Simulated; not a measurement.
Computed results, one entry a study.

Stack of 1T-GeClBr under honeycomb BP, shifted by a third of the diagonal in a perpendicular field. The cell holds 5 atoms: 1 Br, 1 Ge, 1 Cl, 1 P and 1 B. Cell: a = 3.341 Å, b = 3.341 Å, c = 24.811 Å, α = 90.0°, β = 90.0°, γ = 120.0°. Regions: layer 1: 1T-GeClBr, 3 atoms (1 Br, 1 Ge and 1 Cl); layer 2: honeycomb BP, 2 atoms (1 P and 1 B). Vacuum lies along c. The calculation used plane-wave DFT, LDA, built-in PAW (and 3 further levels or steps), with cutoff 420 eV, 18×18×1 k-mesh, smearing width 0.02585 eV, 2 layers in one of its runs. The gap without field is 0.831 eV, the ionisation energy, upper face is 5.51 eV and the electron affinity, upper face is 4.67 eV. The step between the vacuum levels is 0.272 eV and the equivalent conductor thickness, atoms held is 8.30 Å. The largest split over 2k that stays linear in k at -0.2 V/Å is 1.11 eV Å. It took 11 runs, 4.4 min in all on 4 threads of Arm Neoverse V1, shared host (the runs of this entry). The induced dipole equals that of a perfect conductor 8.30 Å thick, while the outer atoms lie 6.81 Å apart; an out-of-plane ε follows only once a thickness t is chosen, by 1 − 1/ε = 8.30 Å / t. The two faces differ: the vacuum level above lies 0.27 eV higher than the one below. The program's warnings: xc potential rough in thin density. Semilocal functionals give gaps that are too small, and excitons are not included. The field series itself is without spin-orbit coupling.

```
Br Ge Cl P B
1.0
     3.34128    0.00000    0.00000
    -1.67064    2.89363    0.00000
     0.00000    0.00000   24.81082
Br Ge Cl P B
1 1 1 1 1
Cartesian
  1.6706 0.9645 9.0000
  0.0000 0.0000 10.8877
  0.0000 1.9291 12.6146
  0.0000 0.0000 15.8036
  1.6706 0.9645 15.8108
```

[Logs are printed without paths, hosts, clocks, repeated set-up lines and the standing remarks that a program may print on its own settings, such as how far it seeks lower states.]

[Hosts, paths, dates, database ids (printed as entryN), source tags and the programs' standing remarks are cut or masked in the printed files.]

[Maps of the electrostatic potential energy from the program leave out the sawtooth potential of an applied field or a dipole correction, so their vacuum need not be flat; planar profiles and work functions include it.]
